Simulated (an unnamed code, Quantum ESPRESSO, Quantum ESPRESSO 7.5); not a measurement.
# Y2COS MXene, 1 layer in an electric field

Aim: how Y2COS MXene, 1 layer screens a field along its normal, and what the field does to its bands.

Calculated with Quantum ESPRESSO 7.5; plane-wave DFT, PBE, GBRV ultrasoft pseudopotentials (geometry and cross-check by the unnamed code with PAW datasets; geometry under PBE).

## (1) The starting structure

The cell holds 5 atoms: 1 S, 2 Y, 1 C and 1 O. Cell: a = 3.478 Å, b = 3.478 Å, c = 22.897 Å, α = 90.0°, β = 90.0°, γ = 120.0°. It derives from Y2COS. Vacuum lies along c.

## (2) Relaxation with the unnamed code

The geometry comes first, from a plane-wave PAW code, so that the later runs on this slab share one structure.

Contents of input.yaml:

```yaml
crystal:
  lattice:
    - [3.47776, 0.0, 0.0]
    - [-1.73888, 3.0118285083, 0.0]
    - [0.0, 0.0, 22.8972203095]
  atoms:
    - { symbol: S, position: [0.3333333333, 0.6666666667, 0.3712240999] }
    - { symbol: "Y", position: [0.6666666667, 0.3333333333, 0.4539272563] }
    - { symbol: C, position: [0.0, 0.0, 0.5138573012] }
    - { symbol: "Y", position: [0.3333333333, 0.6666666667, 0.5737873461] }
    - { symbol: O, position: [0.6666666667, 0.3333333333, 0.6287759001] }
kpoints:
  mp_grid: { grid: [12, 12, 1] }
hamiltonian:
  xc: pbe
scf:
  occupations: { method: fermi_dirac, width: 0.05 }
  convergence: { dr2_threshold: 1.0e-08 }
efield:
  axis: 3
  dipole_correction: true
  ramp_position: 0.97
  ramp_width: 0.04
relax:
  f_tol: 0.01
  cell: { fix: [c, alpha, beta] }
output:
  write_potential: true
  write_density: true
  volumetric_format: npy
```

Launch:

```console
$ dft run input.yaml --threads 4 --pin off --max-ram 8192MiB --backend cpu --events-out ev --progress --plain --runs-dir out
```

Numbers of over 12 decimals in the logs are rounded to 6 here.

The log of the run:

```text
Warning: relax.cell: scf.convergence.dr2_threshold = 1e-8 eV is looser than the 5e-10 eV advised for a relaxation that steers and ends on the stress (1e-10 eV for each atom of the cell: 5). What an SCF threshold leaves in a stress goes as its square root, and in the free energy as the threshold itself, and one threshold admits the most on a small cell: [figures from the program's tests cut] Set scf.convergence.dr2_threshold to 5e-10 eV or tighter. The threshold is an SCF's pass mark: one that does not reach it within its budget of iterations ends unconverged, or closes short of it on a stop that the run arms, and scf.convergence.dr2_threshold's page says what that costs each kind of run
Engine: dft, aarch64-unknown-linux-gnu
Pseudopotentials: kind: paw
Pseudopotential: S, paw, valence charge 6, recommended cutoff 420 eV (normal), S.paw
Pseudopotential: Y, paw, valence charge 11, recommended cutoff 420 eV (normal), Y.paw
Pseudopotential: C, paw, valence charge 4, recommended cutoff 420 eV (normal), C.paw
Pseudopotential: O, paw, valence charge 6, recommended cutoff 420 eV (normal), O.paw
Functional definition: PBE
  parameter kappa = 0.804
  parameter beta = 0.066725
  exchange = pbe_x(kappa = kappa, mu = beta*pi^2/3)
  correlation = pbe_c(beta = beta)
Crystal: 5 atoms, lattice volume = 239.835 Å³
Basis set: ecut = 420 eV, 4667 PW (Γ), exchange–correlation on 48×48×320 points (8 copies of the dense FFT grid, shifted against one another)
Bands: 24, of which v1, the nominal top of the filled ones, is band 19 counted from 1 (18 counted from 0)
Symmetry: 6 space group operations
Space group: P3m1 (ITA 156), of the structure as read, at distance tolerance 6.2e-5 Å
k-points: 19 of 144 (time reversal used)
Non-local potential: S, projectors of the file, l = 0: 2, l = 1: 2, l = 2: 2
Non-local potential: Y, projectors of the file, l = 0: 3, l = 1: 2, l = 2: 2, l = 3: 1
Non-local potential: C, projectors of the file, l = 0: 2, l = 1: 2, l = 2: 1
Non-local potential: O, projectors of the file, l = 0: 2, l = 1: 2, l = 2: 1
PAW form: soft (Blöchl's): semilocal exchange-correlation on the pseudo side does not see the compensation charge
PAW one-centre angular grid: S, 110 points (default); XC on 64 Gauss nodes
PAW one-centre angular grid: Y, 590 points (default); XC on 64 Gauss nodes
PAW one-centre angular grid: C, 110 points (default); XC on 64 Gauss nodes
PAW one-centre angular grid: O, 110 points (default); XC on 64 Gauss nodes
Initial density: superposition of atomic densities (neutral atoms: chi_scale 0, normalization atom), corrected by the library's trained network
Initial wavefunctions: pseudopotential atomic-orbital guess
Functional: x = pbe(κ = 0.804, μ = 0.219515), c = pbe(β = 0.066725)
SCF iter   1: F=—  HF=-9420.137155 eV  |F-HF|=—  |Δ(HF+E_count)|=         —  Δρ=2.21e-2  dr2=1.48e1  ethr=1.77e-3  p=-0.016 e·Å  D=-1.23e-2 V/Å  ΔV_dip=0.28 eV  dr2_dipole=5.01e0  V_vac-E_F(+/−)=7.99/7.71 eV  ⟨swp⟩=8.7  Hψ=2620  notcnv=0
efield: sawtooth ramp at fractional position 0.9700 (set: `efield.ramp_position`, or a place that a band, a saddle search or an elastic batch's reference lends), width 0.0400; the density the first Hamiltonian is built on has a dipole p = -0.016 e·Å; the dipole correction subtracts the counter field D = -1.23e-2 V/Å, which shifts the + side's vacuum level by +0.28 eV against the − side's; the planar-averaged density in the ramp window peaks in size at 5.1e-6 e/Å³
preconditioner: auto → LDOS  [metal: Δε(μ)=0.027 eV  Ē_g=13.697 eV  σ=0.050 eV  W_gap=0.13  n_scr=14 (ndim 8)  ℏωp=14.0 eV  f_vac=0.611  D(μ)=4.61/eV (n_scr^D=12)  β→1.0]
SCF iter   2: F=—  HF=-9419.863593 eV  |F-HF|=—  |Δ(HF+E_count)|=   2.74e-1  Δρ=1.39e-2  dr2=7.43e-1  ethr=1.77e-3  p=-0.050 e·Å  D=-3.78e-2 V/Å  ΔV_dip=0.87 eV  dr2_dipole=4.64e-2  V_vac-E_F(+/−)=8.30/7.44 eV  ⟨swp⟩=3.0  Hψ=933  notcnv=0
SCF iter   3: F=—  HF=-9419.769426 eV  |F-HF|=—  |Δ(HF+E_count)|=   9.42e-2  Δρ=5.52e-3  dr2=1.58e-1  ethr=1.77e-3  p=-0.058 e·Å  D=-4.41e-2 V/Å  ΔV_dip=1.01 eV  dr2_dipole=4.96e-2  V_vac-E_F(+/−)=8.27/7.26 eV  ⟨swp⟩=1.4  Hψ=473  notcnv=0
SCF iter   4: F=—  HF=-9419.754209 eV  |F-HF|=—  |Δ(HF+E_count)|=   1.52e-2  Δρ=1.32e-3  dr2=1.01e-2  ethr=4.17e-4  p=-0.075 e·Å  D=-5.63e-2 V/Å  ΔV_dip=1.29 eV  dr2_dipole=2.10e-3  V_vac-E_F(+/−)=8.34/7.05 eV  ⟨swp⟩=2.0  Hψ=789  notcnv=0
SCF iter   5: F=—  HF=-9419.751964 eV  |F-HF|=—  |Δ(HF+E_count)|=   2.25e-3  Δρ=4.57e-4  dr2=1.01e-3  ethr=2.66e-5  p=-0.081 e·Å  D=-6.11e-2 V/Å  ΔV_dip=1.40 eV  dr2_dipole=1.03e-5  V_vac-E_F(+/−)=8.35/6.95 eV  ⟨swp⟩=2.0  Hψ=672  notcnv=0
SCF iter   6: F=—  HF=-9419.751996 eV  |F-HF|=—  |Δ(HF+E_count)|=   3.24e-5  Δρ=2.01e-4  dr2=1.78e-4  ethr=2.65e-6  p=-0.082 e·Å  D=-6.20e-2 V/Å  ΔV_dip=1.42 eV  dr2_dipole=9.16e-8  V_vac-E_F(+/−)=8.35/6.93 eV  ⟨swp⟩=2.2  Hψ=626  notcnv=0
SCF iter   7: F=—  HF=-9419.752019 eV  |F-HF|=—  |Δ(HF+E_count)|=   2.29e-5  Δρ=4.28e-5  dr2=1.14e-5  ethr=4.68e-7  p=-0.083 e·Å  D=-6.28e-2 V/Å  ΔV_dip=1.44 eV  dr2_dipole=1.59e-7  V_vac-E_F(+/−)=8.35/6.91 eV  ⟨swp⟩=2.2  Hψ=708  notcnv=0
SCF iter   8: F=—  HF=-9419.751987 eV  |F-HF|=—  |Δ(HF+E_count)|=   3.24e-5  Δρ=1.52e-5  dr2=1.15e-6  ethr=2.99e-8  p=-0.083 e·Å  D=-6.29e-2 V/Å  ΔV_dip=1.44 eV  dr2_dipole=2.04e-7  V_vac-E_F(+/−)=8.35/6.91 eV  ⟨swp⟩=2.3  Hψ=711  notcnv=0
SCF iter   9: F=—  HF=-9419.752035 eV  |F-HF|=—  |Δ(HF+E_count)|=   4.79e-5  Δρ=6.67e-6  dr2=3.46e-7  ethr=3.03e-9  p=-0.083 e·Å  D=-6.29e-2 V/Å  ΔV_dip=1.44 eV  dr2_dipole=2.12e-8  V_vac-E_F(+/−)=8.35/6.91 eV  ⟨swp⟩=2.1  Hψ=732  notcnv=0
SCF iter  10: F=—  HF=-9419.752035 eV  |F-HF|=—  |Δ(HF+E_count)|=   7.76e-8  Δρ=2.77e-6  dr2=4.53e-8  ethr=9.12e-10  p=-0.083 e·Å  D=-6.29e-2 V/Å  ΔV_dip=1.44 eV  dr2_dipole=2.05e-10  V_vac-E_F(+/−)=8.35/6.91 eV  ⟨swp⟩=1.0  Hψ=456  notcnv=0
SCF iter  11: F=-9419.752035 eV  HF=-9419.752035 eV  |F-HF|=9.71e-9  |Δ(HF+E_count)|=   4.74e-8  Δρ=8.44e-7  dr2=5.73e-9  ethr=2.63e-11  p=-0.083 e·Å  D=-6.29e-2 V/Å  ΔV_dip=1.44 eV  dr2_dipole=4.04e-10  V_vac-E_F(+/−)=8.35/6.91 eV  ⟨swp⟩=9.8  Hψ=3251  notcnv=0
SCF 1 converged in 11 iterations: F = -9419.752035 eV  dr2 = 5.73e-9
  greatest PAW one-centre occupation: 0.993 electrons in one spin orbital (limit 2), on the Y atom at site 3 (counted from 0), in its partial waves of l = 0
[...]
relax step   6: F+E_penalty+E_count = -9421.41759023 eV  Δ(F+E_penalty+E_count) = -1.783e-3 eV  max|allowed force component| = 1.728e-2 eV/Å  Δτ_max = 0.0160 Å  P = -0.035 GPa  Ω = 261.249 Å³  energy of the carried Pulay correction = -8.852e-3 eV  fix = [c, alpha, beta]  reactions: c -0.060 GPa  (9 SCF iters, accepted)
relax step   7: F+E_penalty+E_count = -9421.41769925 eV  Δ(F+E_penalty+E_count) = -1.090e-4 eV  max|allowed force component| = 5.973e-3 eV/Å  Δτ_max = 0.0023 Å  P = -0.015 GPa  Ω = 261.082 Å³  energy of the carried Pulay correction = -8.786e-3 eV  fix = [c, alpha, beta]  reactions: c -0.046 GPa  (7 SCF iters, accepted)
relax step   8: F+E_penalty+E_count = -9421.43265632 eV  Δ(F+E_penalty+E_count) = -1.496e-2 eV  max|allowed force component| = 5.256e-3 eV/Å  Δτ_max = 0.0000 Å  P = +0.070 GPa  Ω = 261.082 Å³  fix = [c, alpha, beta]  reactions: c -0.000 GPa  stress off target by 1.06e-1 GPa on what of the cell is left free  SCF on the basis re-selected at this cell (its energy is not comparable with the rows above)  (6 SCF iters)
relax step   9: F+E_penalty+E_count = -9421.43249386 eV  Δ(F+E_penalty+E_count) = +1.625e-4 eV  max|allowed force component| = 1.193e-2 eV/Å  Δτ_max = 0.0110 Å  P = +0.021 GPa  Ω = 262.118 Å³  energy of the carried Pulay correction = -4.087e-4 eV  fix = [c, alpha, beta]  reactions: c +0.044 GPa  (8 SCF iters, accepted)
relax step  10: F+E_penalty+E_count = -9421.43259754 eV  Δ(F+E_penalty+E_count) = -1.037e-4 eV  max|allowed force component| = 6.217e-4 eV/Å  Δτ_max = 0.0043 Å  P = +0.000 GPa  Ω = 261.995 Å³  energy of the carried Pulay correction = -3.596e-4 eV  fix = [c, alpha, beta]  reactions: c +0.002 GPa  (8 SCF iters, accepted)
iter 1 solved again at ethr=3.62e-7 eV; its pass at ethr=3.10e-3 eV (dr2=1.38e-4 eV) is discarded
SCF iter   1: F=—  HF=-9421.432863 eV  |F-HF|=—  |Δ(HF+E_count)|=         —  Δρ=1.43e-5  dr2=6.15e-8  ethr=3.62e-7  p=0.105 e·Å  D=7.24e-2 V/Å  ΔV_dip=-1.66 eV  dr2_dipole=4.20e-9  V_vac-E_F(+/−)=5.12/6.78 eV  ⟨swp⟩=4.1  Hψ=3711  notcnv=0
efield: sawtooth ramp at fractional position 0.9700 (set: `efield.ramp_position`, or a place that a band, a saddle search or an elastic batch's reference lends), width 0.0400; the density the first Hamiltonian is built on has a dipole p = 0.105 e·Å; the dipole correction subtracts the counter field D = 7.24e-2 V/Å, which shifts the + side's vacuum level by -1.66 eV against the − side's; the planar-averaged density in the ramp window peaks in size at 1.4e-6 e/Å³
eigensolver tolerance schedule: the retry pair's looser diagonalisation over-reported the residual by 2237.05 of it (diagonalisation noise at 0.35 of the residual, at the tolerance the schedule requests for it); recorded, not acted on — ethr = c·dr2/N_el stays at c = 1.0e-1
preconditioner: auto → LDOS  [metal: Δε(μ)=0.007 eV  Ē_g=8.096 eV  σ=0.050 eV  W_gap=0.04  n_scr=14 (ndim 8)  ℏωp=10.8 eV  f_vac=0.622  D(μ)=4.86/eV (n_scr^D=12)  β→1.0]
SCF iter   2: F=—  HF=-9421.432957 eV  |F-HF|=—  |Δ(HF+E_count)|=   9.34e-5  Δρ=3.24e-6  dr2=1.82e-8  ethr=1.62e-10  p=0.105 e·Å  D=7.24e-2 V/Å  ΔV_dip=-1.66 eV  dr2_dipole=1.63e-10  V_vac-E_F(+/−)=5.12/6.78 eV  ⟨swp⟩=3.1  Hψ=1176  notcnv=0
SCF iter   3: F=-9421.432957 eV  HF=-9421.432956 eV  |F-HF|=4.07e-7  |Δ(HF+E_count)|=   4.00e-7  Δρ=1.15e-6  dr2=2.92e-9  ethr=2.63e-11  p=0.105 e·Å  D=7.24e-2 V/Å  ΔV_dip=-1.66 eV  dr2_dipole=2.50e-11  V_vac-E_F(+/−)=5.12/6.78 eV  ⟨swp⟩=13.6  Hψ=3625  notcnv=0
SCF 11 converged in 3 iterations: F = -9421.432957 eV  dr2 = 2.92e-9
relax step  11: F+E_penalty+E_count = -9421.43295664 eV  Δ(F+E_penalty+E_count) = -3.591e-4 eV  max|allowed force component| = 6.041e-4 eV/Å  Δτ_max = 0.0000 Å  P = +0.001 GPa  Ω = 261.995 Å³  fix = [c, alpha, beta]  reactions: c +0.002 GPa  stress off target by 6.13e-4 GPa on what of the cell is left free  SCF on the basis re-selected at this cell (its energy is not comparable with the rows above)  (3 SCF iters)
basis re-selected at this cell: Δ(F+E_penalty+E_count) = -3.591e-4 eV, ΔP = +0.001 GPa vs the last step (what re-selecting the basis moved, of the pressure what is left beyond the Pulay correction that the steps carried, after the strain that the cell walked since its last selection, with what the two solves' SCF thresholds leave and, on support functions, any second-order correction that the steps lacked; it is no m [...]
WARN: The output density's exchange-correlation potential varies sharply where the density is thin. Do not read a vacuum level from v_tot or v_xc, or from such a field of the output density. On a cell that repeats whose density bears no net charge and no dipole along the vacuum's axis use v_es (v_loc + v_h of the components); under efield.dipole_correction with no amplitude use v_es + v_field, which holds any externa [...]
SCF converged after 3 iterations
Free energy (F): -9421.432957 eV
Harris-Foulkes:  -9421.432956 eV  (|F-HF|=4.07e-7)
Internal energy: -9421.394518 eV  (E = F + TS)
E sigma→0 (E₀):  -9421.413737 eV
Entropy (-TS):   -0.038438 eV (-7.688 meV/atom)
Fermi energy:    -1.114177 eV
Dipole field:    D = 0.072401 V/Å  (p = 0.104827 e·Å, saw-weighted, corrected)
Work function:   Φ+ = 5.1221 eV   Φ− = 6.7799 eV
Levels:          The Fermi level and band energies are counted from a zero that moves with the ramp; work functions are not
--- Per-component energies (eV) ---
  E_band       = -555.316500
  E_kinetic    = 976.739029
  E_local      = -22704.081895  (includes V_loc(G=0)·N_el)
  E_nonlocal   = 203.108745
  E_hartree    = 10881.018562
  E_xc         = -566.063131
  E_vxc        = -639.679065  (∫ρ·V_xc dr)
  E_paw        = -6507.000725  (= ΣΔE_a)
  E_vpaw       = -152.130128  (= ΣTr[D̂ρ^β])
  E_aug_tail   = 0.002433  (compensation charges beyond the density's cutoff)
  E_efield     = 0.003795  (sawtooth field / dipole correction)
  E_vefield    = -1.309942  (∫n·V_field dr)
  E_ewald      = 8294.878669
  E_smearing   = -0.038438  (= −TS)
  E_closure    = 0.000000  (closes the sum)
  Σ components = -9421.432957   (vs F -9421.432957, Δ=0.00e0)
--- Forces (eV/Å), atoms counted from 1 ---
  atom   1  S      0.00000000     0.00000000    -0.00060315
  atom   2  Y     -0.00000000    -0.00000000    -0.00005713
  atom   3  C      0.00000000    -0.00000000     0.00022246
  atom   4  Y      0.00000000     0.00000000     0.00012165
  atom   5  O      0.00000000     0.00000000     0.00032107
  max |Σ_I F_I| component: 4.90e-6 eV/Å
--- Stress (GPa, compression-positive) ---
        0.000613      -0.000000       0.000000
        0.000000       0.000613       0.000000
        0.000000       0.000000       0.001678
  P = ⅓ Tr σ = 0.0010 GPa (0.010 kbar)
--- Band table (eV; the first three rows and the last of 19) ---
  k-point 0: bands = [... 15 lower, -1.9250, -1.9250, -1.1533, -0.2108, -0.2108, 2.7035, 2.9271, 3.0263, ... 1 higher]
  k-point 1: bands = [... 15 lower, -2.1524, -1.9081, -0.9670, -0.5638, -0.3312, 2.7040, 2.9156, 3.0837, ... 1 higher]
  k-point 2: bands = [... 15 lower, -2.4181, -1.8805, -1.3803, -0.7570, -0.5854, 2.3977, 3.1383, 3.2774, ... 1 higher]
  k-point 18: bands = [... 15 lower, -2.8484, -2.5444, -2.2290, -1.8020, -1.4355, 2.7311, 3.6869, 3.8423, ... 1 higher]
--- Relaxed structure (9 steps of the walk, 9 accepted, 2 SCFs on fresh bases) ---
  F+E_penalty+E_count = -9421.43295664 eV   max|allowed force component| = 6.041e-4 eV/Å   (the final SCF, on the basis selected at the relaxed cell)
  cell:  # Å, volume = 261.9954 Å³
    - [3.634881, 0, 0]
    - [-1.817440, 3.147899, 0]
    - [0, 0, 22.8972203095]
  atoms:
    - { symbol: S, position: [0.333333, 0.666667, 0.378385] }
    - { symbol: Y, position: [0.666667, 0.333333, 0.449157] }
    - { symbol: C, position: [-2.256850767471256e-18, 0, 0.509226] }
    - { symbol: Y, position: [0.333333, 0.666667, 0.587599] }
    - { symbol: O, position: [0.666667, 0.333333, 0.617205] }
```

It took 28 s on 4 threads of Arm Neoverse V2, shared host; peak memory 0.58 GiB.

Step by step:

```csv
step,energy less that of the first step (eV),largest force component (eV/Å),pressure (GPa),volume (Å³)
1,0.0000,5.5118,1.88,239.84
2,-1.2314,2.6045,1.18,242.85
3,-1.6179,0.5489,1.33,253.20
4,-1.6612,0.2512,0.08,260.24
5,-1.6638,0.1518,0.08,260.47
6,-1.6656,0.0173,-0.03,261.25
7,-1.6657,0.0060,-0.01,261.08
8*,-1.6806,0.0053,0.07,261.08
9,-1.6805,0.0119,0.02,262.12
10,-1.6806,0.0006,0.00,262.00
11*,-1.6809,0.0006,0.00,262.00
```

Relaxation steps marked * repeat the geometry before them on a plane-wave basis chosen anew for their cell, so energy and pressure can jump there.

Forces are held to the 6 operations that the run works with; a distortion that breaks them can't arise in this run.

```csv
cell as run,before,after,change
a (Å),3.478,3.635,+4.5 %
b (Å),3.478,3.635,+4.5 %
```

The atoms that moved most (Å, along periodic axes as changes of fractional coordinates times the final cell, across vacuum about the mean position):

```csv
atom,dx,dy,dz,length
Y4,0.000,0.000,0.316,0.316
O5,0.000,0.000,-0.265,0.265
S1,0.000,0.000,0.164,0.164
Y2,0.000,0.000,-0.109,0.109
C3,0.000,0.000,-0.106,0.106
```

Final coordinates:

```cif
data_structure
_symmetry_space_group_name_H-M 'P 1'
_symmetry_Int_Tables_number 1
_cell_length_a 3.6349
_cell_length_b 3.6349
_cell_length_c 22.8972
_cell_angle_alpha 90.000
_cell_angle_beta 90.000
_cell_angle_gamma 120.000
_cell_volume 262.00
loop_
_atom_site_label
_atom_site_type_symbol
_atom_site_fract_x
_atom_site_fract_y
_atom_site_fract_z
_atom_site_occupancy
S1 S 0.33333 0.66667 0.37839 1
Y2 Y 0.66667 0.33333 0.44916 1
C3 C 0.00000 0.00000 0.50923 1
Y4 Y 0.33333 0.66667 0.58760 1
O5 O 0.66667 0.33333 0.61720 1
```

Numbers from this step:

| Item | Value |
| --- | --- |
| free energy | -9421.4330 eV |
| energy at zero smearing | -9421.4137 eV |
| smearing term TS | 0.03844 eV |
| Fermi energy | -1.114 eV |
| symmetry operations | 6 |
| work function of the upper face | 5.122 eV |
| work function of the lower face | 6.780 eV |
| dipole along the normal | 0.1048 e·Å |

(Part 1 of 6 ends here.)

[Logs are printed without paths, hosts, clocks, repeated set-up lines and the standing remarks that a program may print on its own settings, such as how far it seeks lower states.]

[Hosts, paths, dates, database ids (printed as entryN), source tags and the programs' standing remarks are cut or masked in the printed files.]

[Maps of the electrostatic potential energy from the unnamed code leave out the sawtooth potential of an applied field or a dipole correction, so their vacuum need not be flat; planar profiles and work functions include it.]
